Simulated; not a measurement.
# The 2H-MoSSe bilayer (2H stacking) between two gates, part 3 of 3

How do the bands of the 2H-MoSSe bilayer (2H stacking) follow a displacement field between two gates?

Plane-wave DFT, PBE-D3(BJ), built-in PAW (the session's first sound run).

So far, gap along the path (eV): step 3 (gated layer, displacement field 0, start network) 0.872; step 4 (displacement field 0.905 V/nm) 0.818; step 5 (displacement field 1.81 V/nm) 0.762; step 6 (displacement field 2.71 V/nm) 0.702; step 7 (displacement field 3.62 V/nm) 0.641.

### Step 8. Gated layer, displacement field -1.81 V/nm

File input.yaml:

```yaml
crystal:
  lattice:
    - [3.2142295534, 0.0, 0.0]
    - [-1.6071147767, 2.7836044468, 0.0]
    - [0.0, 0.0, 49.2580183057]
  atoms:
    - { symbol: Se, position: [0.3333333333, 0.6666666667, 0.40399514] }
    - { symbol: Mo, position: [0.0, 0.0, 0.4387014395] }
    - { symbol: S, position: [0.3333333333, 0.6666666667, 0.4698193956] }
    - { symbol: Se, position: [0.0, 0.0, 0.5301673762] }
    - { symbol: Mo, position: [0.3333333333, 0.6666666667, 0.5648624889] }
    - { symbol: S, position: [0.0, 0.0, 0.59600486] }
  periodic: [true, true, false]
  symmetry: { detect: true }
kpoints:
  mp_grid: { grid: [24, 24, 1] }
  band_path:
    path: [[0, 0, 0], [0.5, 0, 0], [0.33333333, 0.33333333, 0], [0, 0, 0]]
    npoints: 16
hamiltonian:
  xc: pbe
  dispersion: d3bj
scf:
  occupations: { method: fermi_dirac, width: 0.02585 }
  convergence: { dr2_threshold: 1.0e-10 }
output:
  forces: true
  eigenvalues: true
  dos: { projected: true, e_range: [-3, 3], de: 0.01 }
  write_potential: true
  write_density: true
  volumetric_format: npy
  elf: true
external_charges:
  - { charge: 0, barrier: 10, axis: 3, height: 32.858, sigma: 0.25 }
  - { charge: 0.008947, axis: 3, height: 34.358, sigma: 0.5 }
  - { charge: 0, barrier: 10, axis: 3, height: 16.4, sigma: 0.25 }
  - { charge: -0.008947, axis: 3, height: 14.9, sigma: 0.5 }
```

Run with:

```console
$ dft run input.yaml --threads 4 --pin off --max-ram 8192MiB --backend cpu --events-out ev --progress --plain --runs-dir out
```

Numbers of over 12 decimals in the logs are rounded to 6 here.

What it wrote:

```text
[...]
Crystal: 6 atoms, lattice volume = 440.719 Å³
Basis set: ecut = 420 eV, 8769 PW (Γ), exchange–correlation on 48×48×720 points (8 copies of the dense FFT grid, shifted against one another)
Bands: 44, of which v1, the nominal top of the filled ones, is band 36 counted from 1 (35 counted from 0)
Symmetry: 6 space group operations
[...]
k-points: 61 of 576 (time reversal used)
[...]
--- Band table (eV; the first three rows and the last of 61) ---
  k-point 0: bands = [... 32 lower, -6.4690, -6.4690, -5.7363, -5.1310, -2.9740, -2.9740, -2.6025, -2.6025, ... 4 higher]
  k-point 1: bands = [... 32 lower, -6.5065, -6.4636, -5.7226, -5.1625, -3.0116, -2.9447, -2.7147, -2.6259, ... 4 higher]
  k-point 2: bands = [... 32 lower, -6.6075, -6.4564, -5.7086, -5.2619, -3.1171, -2.9695, -2.9076, -2.6492, ... 4 higher]
  k-point 60: bands = [... 32 lower, -7.8661, -7.4633, -5.8411, -5.3374, -4.1502, -3.6469, -3.1796, -2.4561, ... 4 higher]
[key lines of the parts left out:]
SCF converged after 19 iterations
Free energy (F): -22661.267247 eV
Fermi energy:    -4.672949 eV
```

It took 95 s on 4 threads of Intel Xeon Platinum 8259CL at 2.50GHz (Skylake/Cascade Lake), shared host; peak memory 1.5 GiB; 6.2 min of CPU time.

The density of states has structure finer than the step of the table below, so its rows give means over 0.2 eV, whole bins alone (the curve runs from -3 to 2.2 eV). Peaks (eV: height): -2.20: 9.47, -1.78: 14.4, 1.23: 10.1, 1.32: 10.1, 1.54: 9.99, 1.66: 9.00, 1.86: 13.5.

Table of density of states by energy, zero at the Fermi level of the run, which the smearing sets inside the gap; means over each step:

```tsv
energy (eV)	density of states (states/eV a cell)
-2.8	5.05
-2.6	5.86
-2.4	5.95
-2.2	6.31
-2.0	3.83
-1.8	6.53
-1.6	3.52
-1.4	3.90
-1.2	4.53
-1.0	2.86
-0.8	1.36
-0.6	0.447
-0.4	0.0651
-0.2	0
0.0	0
0.2	0
0.4	0
0.6	2.30
0.8	4.11
1.0	3.76
1.2	6.91
1.4	7.28
1.6	7.16
1.8	7.54
2.0	7.22
```

The gap, the smaller of path and mesh, is 0.965 eV.

### Step 9. The series together

This step: plane-wave DFT, PBE-D3(BJ), built-in PAW; response to a displacement field between two gates.

The potential behind each gate is read from every run and counted from the uncharged case.

Numbers from this step:

```
electrostatic distance between the gates : 8.697 Å
geometric distance between the gates     : 19.46 Å
```

Electron's potential behind the upper gate less behind the lower, less the value without field. Step of the electron's potential energy between the gates against displacement field D/eps0:

```tsv
displacement field D/eps0 (V/nm)	step of the electron's potential energy between the gates (eV)
-1.81	-1.58
0.00	0
0.90	0.788
1.81	1.57
2.71	2.36
3.62	3.14
```

The smaller of the gaps on the path and on the k-mesh, counted as 0 under 0.03 eV. Gap against displacement field D/eps0:

```tsv
displacement field D/eps0 (V/nm)	gap (eV)
-1.81	0.965
0.00	0.872
0.90	0.819
1.81	0.762
2.71	0.702
3.62	0.641
```

By hand: 3.62 V/nm over the 19.46 Å between the sheets would give 7.04 V in vacuum; the run has 3.14 V, as over 8.69 Å.

### Step 10. Varying the input

This step: plane-wave DFT, PBE-D3(BJ), built-in PAW.

A run with a changed input: it repeats the earlier run at 0.905 V/nm with accuracy to low and basis.xc_grid to 4.

Edit input.yaml of step 8 so:

```diff
@@ -28,3 +28,2 @@
   eigenvalues: true
-  dos: { projected: true, e_range: [-3, 3], de: 0.01 }
   write_potential: true
@@ -32,7 +31,9 @@
   volumetric_format: npy
-  elf: true
 external_charges:
   - { charge: 0, barrier: 10, axis: 3, height: 32.858, sigma: 0.25 }
-  - { charge: 0.008947, axis: 3, height: 34.358, sigma: 0.5 }
+  - { charge: -0.004474, axis: 3, height: 34.358, sigma: 0.5 }
   - { charge: 0, barrier: 10, axis: 3, height: 16.4, sigma: 0.25 }
-  - { charge: -0.008947, axis: 3, height: 14.9, sigma: 0.5 }
+  - { charge: 0.004474, axis: 3, height: 14.9, sigma: 0.5 }
+accuracy: low
+basis:
+  xc_grid: 4
```

What it wrote:

```text
[...]
Crystal: 6 atoms, lattice volume = 440.719 Å³
Basis set: ecut = 420 eV, 8769 PW (Γ), exchange–correlation on 96×96×1440 points (64 copies of the dense FFT grid, shifted against one another)
Bands: 44, of which v1, the nominal top of the filled ones, is band 36 counted from 1 (35 counted from 0)
Symmetry: 6 space group operations
[...]
k-points: 61 of 576 (time reversal used)
[...]
SCF iter   1: F=—  HF=-22663.683037 eV  |F-HF|=—  |Δ(HF+E_count)|=         —  Δρ=4.00e-2  dr2=1.10e1  ethr=3.10e-3  ⟨swp⟩=19.7  Hψ=20406  notcnv=0
[...]
SCF iter  18: F=-22661.253180 eV  HF=-22661.253180 eV  |F-HF|=4.37e-10  |Δ(HF+E_count)|=  7.13e-10  Δρ=3.64e-8  dr2=1.05e-11  ethr=1.00e-12  ⟨swp⟩=25.2  Hψ=21866  notcnv=0
SCF 1 converged in 18 iterations: F = -22661.253180 eV  dr2 = 1.05e-11
[...]
SCF converged after 18 iterations
Free energy (F): -22661.253180 eV
[...]
Internal energy: -22661.253180 eV  (E = F + TS)
E sigma→0 (E₀):  -22661.253180 eV
Fermi energy:    -4.710135 eV
[...]
--- Forces (eV/Å), atoms and charges each counted from 1 ---
  atom   1  Se    -0.00000000     0.00000000     0.01099955
  atom   2  Mo    -0.00000000    -0.00000000    -0.00837563
  atom   3  S     -0.00000000     0.00000000     0.00464142
  atom   4  Se     0.00000000    -0.00000000     0.00570313
  atom   5  Mo     0.00000000     0.00000000    -0.00950911
  atom   6  S     -0.00000000    -0.00000000    -0.00041068
  external charge   1     0.00000000     0.00000000     0.00403000
  external charge   2     0.00000000     0.00000000    -0.00020250
  external charge   3     0.00000000     0.00000000    -0.00707811
  external charge   4     0.00000000     0.00000000     0.00020225
  max |Σ_I F_I| component, the external charges' with the atoms': 3.05e-7 eV/Å
--- Band table (eV; the first three rows and the last of 61) ---
  k-point 0: bands = [... 32 lower, -6.3836, -6.3836, -5.7337, -5.0948, -3.0883, -3.0883, -2.7372, -2.7372, ... 4 higher]
  k-point 1: bands = [... 32 lower, -6.4213, -6.3961, -5.7157, -5.1241, -3.1272, -3.0574, -2.8500, -2.7623, ... 4 higher]
  k-point 2: bands = [... 32 lower, -6.5231, -6.4227, -5.7002, -5.2136, -3.2445, -3.0944, -3.0180, -2.7874, ... 4 higher]
  k-point 60: bands = [... 32 lower, -7.9070, -7.3775, -5.9657, -5.2541, -4.2750, -3.5610, -3.2742, -2.5836, ... 4 higher]
```

The job ended after 85 s (4 threads; peak memory 1.7 GiB).

```tsv
quantity	this run	earlier run	difference
gap along the path (eV)	0.8185	0.8185	1.0e-6
smallest direct gap along the path (eV)	0.9791	0.9791	0
potential beyond the upper barrier and gate, less the barrier, from the Fermi level (eV)	5.812	5.812	0
```

Nothing in the table moves by 0.01 in its unit.

The change did no harm here.

### Step 11. The same run with other settings

This step: plane-wave DFT, PBE-D3(BJ), built-in PAW, but for the change named below.

Another changed input: it repeats the earlier run at 0.905 V/nm with hamiltonian.dispersion from d3bj to d3bjatm, scf.mixing.preconditioner to kerker and kpoints.mp_grid.shift to [0.5, 0.5, 0.0].

Edit input.yaml of step 10 so:

```diff
@@ -15,3 +15,3 @@
 kpoints:
-  mp_grid: { grid: [24, 24, 1] }
+  mp_grid: { grid: [24, 24, 1], shift: [0.5, 0.5, 0.0] }
   band_path:
@@ -21,3 +21,3 @@
   xc: pbe
-  dispersion: d3bj
+  dispersion: d3bjatm
 scf:
@@ -25,2 +25,3 @@
   convergence: { dr2_threshold: 1.0e-10 }
+  mixing: { preconditioner: kerker }
 output:
@@ -36,4 +37 @@
   - { charge: 0.004474, axis: 3, height: 14.9, sigma: 0.5 }
-accuracy: low
-basis:
-  xc_grid: 4
```

What it wrote:

```text
Warning: crystal.symmetry: narrowed to the stabiliser of the k-point mesh — unitary ops 6 → 2; excluded 4 operations that carry a point of the 24×24×1 mesh (shift [0.5, 0.5, 0]) off the mesh (the run samples exactly the mesh kpoints.mp_grid names, as under crystal.symmetry.detect: false, and its converged state has the mesh's symmetry, not the crystal's; ε∞, the Born charges and the force constants of a linear response (`dielectric:` by the response, `phonons.method: dfpt`) are averaged over those of the crystal's operations that the state keeps within a tolerance, where `mesh_tensors`, `unaveraged_element` or `gamma_mean_max_change_ev_ang2` stands beside them; [rest of the remark cut]
[...]
Crystal: 6 atoms, lattice volume = 440.719 Å³
Basis set: ecut = 420 eV, 8769 PW (Γ), exchange–correlation on 48×48×720 points (8 copies of the dense FFT grid, shifted against one another)
Bands: 44, of which v1, the nominal top of the filled ones, is band 36 counted from 1 (35 counted from 0)
Symmetry: 2 space group operations
k-points: 156 of 576 (time reversal used)
[...]
SCF iter   1: F=—  HF=-22663.575116 eV  |F-HF|=—  |Δ(HF+E_count)|=         —  Δρ=4.00e-2  dr2=1.10e1  ethr=3.10e-3  ⟨swp⟩=19.8  Hψ=52092  notcnv=0
[...]
SCF iter  81: F=—  HF=-22661.145815 eV  |F-HF|=—  |Δ(HF+E_count)|=   2.69e-6  Δρ=3.34e-7  dr2=3.72e-10  ethr=1.00e-12  ⟨swp⟩=15.7  Hψ=30405  notcnv=0
[...]
iteration 81: the SCF's residuals had fallen too slowly under its mixing. It goes on by minimising its free energy, and can end on another state than longer mixing would; under `scf.algorithm: density_mixing` no SCF does so, but by `scf.convergence.dm_fallback`
SCF iter  82: F=—  HF=-22661.145817 eV  |F-HF|=—  |Δ(HF+E_count)|=   1.37e-6  Δρ=9.50e-8  dr2=2.05e-10  ethr=1.00e-12  ⟨swp⟩=2.1  Hψ=40847  notcnv=0
[...]
SCF iter  84: F=-22661.145817 eV  HF=-22661.145817 eV  |F-HF|=2.55e-11  |Δ(HF+E_count)|=  1.86e-10  Δρ=2.86e-8  dr2=6.54e-12  ethr=1.00e-12  ⟨swp⟩=11.0  Hψ=50326  notcnv=0
SCF 1 converged in 84 iterations: F = -22661.145817 eV  dr2 = 6.54e-12
[...]
SCF converged after 84 iterations
Free energy (F): -22661.145817 eV
[...]
Internal energy: -22661.145817 eV  (E = F + TS)
E sigma→0 (E₀):  -22661.145817 eV
Fermi energy:    -4.710156 eV
[...]
--- Forces (eV/Å), atoms and charges each counted from 1 ---
  atom   1  Se     0.00000011    -0.00000007     0.00622506
  atom   2  Mo    -0.00000017     0.00000010    -0.01991692
  atom   3  S      0.00000008    -0.00000004    -0.00829229
  atom   4  Se    -0.00000014     0.00000008     0.02004701
  atom   5  Mo     0.00000018    -0.00000010     0.00200868
  atom   6  S     -0.00000006     0.00000003     0.00297636
  external charge   1     0.00000000     0.00000000     0.00403000
  external charge   2     0.00000000     0.00000000    -0.00020250
  external charge   3     0.00000000     0.00000000    -0.00707811
  external charge   4     0.00000000     0.00000000     0.00020225
  max |Σ_I F_I| component, the external charges' with the atoms': 4.64e-7 eV/Å
--- Band table (eV; the first three rows and the last of 156) ---
  k-point 0: bands = [... 32 lower, -6.4131, -6.3923, -5.7195, -5.1167, -3.1178, -3.0646, -2.8230, -2.7569, ... 4 higher]
  k-point 1: bands = [... 32 lower, -6.5065, -6.4110, -5.6983, -5.1912, -3.2119, -3.0598, -3.0065, -2.7907, ... 4 higher]
  k-point 2: bands = [... 32 lower, -6.6429, -6.4388, -5.7388, -5.3200, -3.4449, -3.2239, -3.0744, -2.7138, ... 4 higher]
  k-point 155: bands = [... 32 lower, -6.6592, -6.6288, -5.9323, -5.8966, -3.7659, -3.3941, -3.0529, -2.6436, ... 4 higher]
```

Wall time 11 min (4 threads); peak memory 5.3 GiB.

Numbers from this step:

| Item | Value |
| --- | --- |
| gap along the path | 0.8185 eV |
| smallest direct gap along the path | 0.9791 eV |
| gap, the smaller of path and mesh | 0.8180 eV |
| potential beyond the upper barrier and gate, less the barrier, from the Fermi level | 5.812 eV |

Deep bands are left out, so band numbers here count from the lowest band kept and differ from the log's. The electronic bands at the labelled points (eV, zero at the Fermi level of the run, which the smearing sets inside the gap; v1 is the highest filled band, c1 the lowest empty one):

```tsv
point	v4	v3	v2	v1	c1	c2	c3	c4
Γ	-1.67	-1.67	-1.02	-0.38	1.62	1.62	1.97	1.97
halfway	-2.09	-1.92	-1.79	-1.22	0.69	1.13	1.37	1.86
M	-1.94	-1.91	-1.22	-1.18	0.95	1.33	1.66	2.08
halfway	-2.80	-2.45	-1.49	-0.77	0.82	1.50	1.66	1.95
K	-3.20	-2.67	-1.26	-0.54	0.44	1.15	1.44	2.13
halfway	-2.30	-1.84	-1.71	-1.13	0.43	1.07	1.14	1.66
Γ	-1.67	-1.67	-1.02	-0.38	1.62	1.62	1.97	1.97
```

```tsv
quantity	this run	earlier run	difference
gap along the path (eV)	0.8185	0.8185	1.0e-6
smallest direct gap along the path (eV)	0.9791	0.9791	-2.2e-16
potential beyond the upper barrier and gate, less the barrier, from the Fermi level (eV)	5.812	5.812	6.2e-5
```

Nothing in the table moves by 0.01 in its unit. The run took 84 SCF cycles against 18.

On this path the gap is indirect, 0.82 eV, with the valence top at Γ and the conduction bottom between K and Γ. The least direct gap is 0.98 eV.

### Step 12. What came out

```
gap with uncharged gates                 : 0.872 eV
electrostatic distance between the gates : 8.70 Å
geometric distance between the gates     : 19.5 Å
gap at 3.62 V/nm                         : 0.641 eV
```

What this shows: The gap goes from 0.87 to 0.64 eV at 3.6 V/nm. The layers screen the field: the voltage is that of a vacuum gap 10.8 Å narrower than the real distance. The gates are charged sheets behind model barriers, not atoms. Gaps are the smaller of those on the path and on the mesh; band edges between these points would make them smaller still. Spin-orbit coupling is left out, which matters for the bands of elements this heavy.

[Logs are printed without paths, hosts, clocks, repeated set-up lines and the standing remarks that a program may print on its own settings, such as how far it seeks lower states.]

[Hosts, paths, dates, database ids (printed as entryN), source tags and the programs' standing remarks are cut or masked in the printed files.]

[Maps of the electrostatic potential energy from the program leave out the sawtooth potential of an applied field or a dipole correction, so their vacuum need not be flat; planar profiles and work functions include it.]
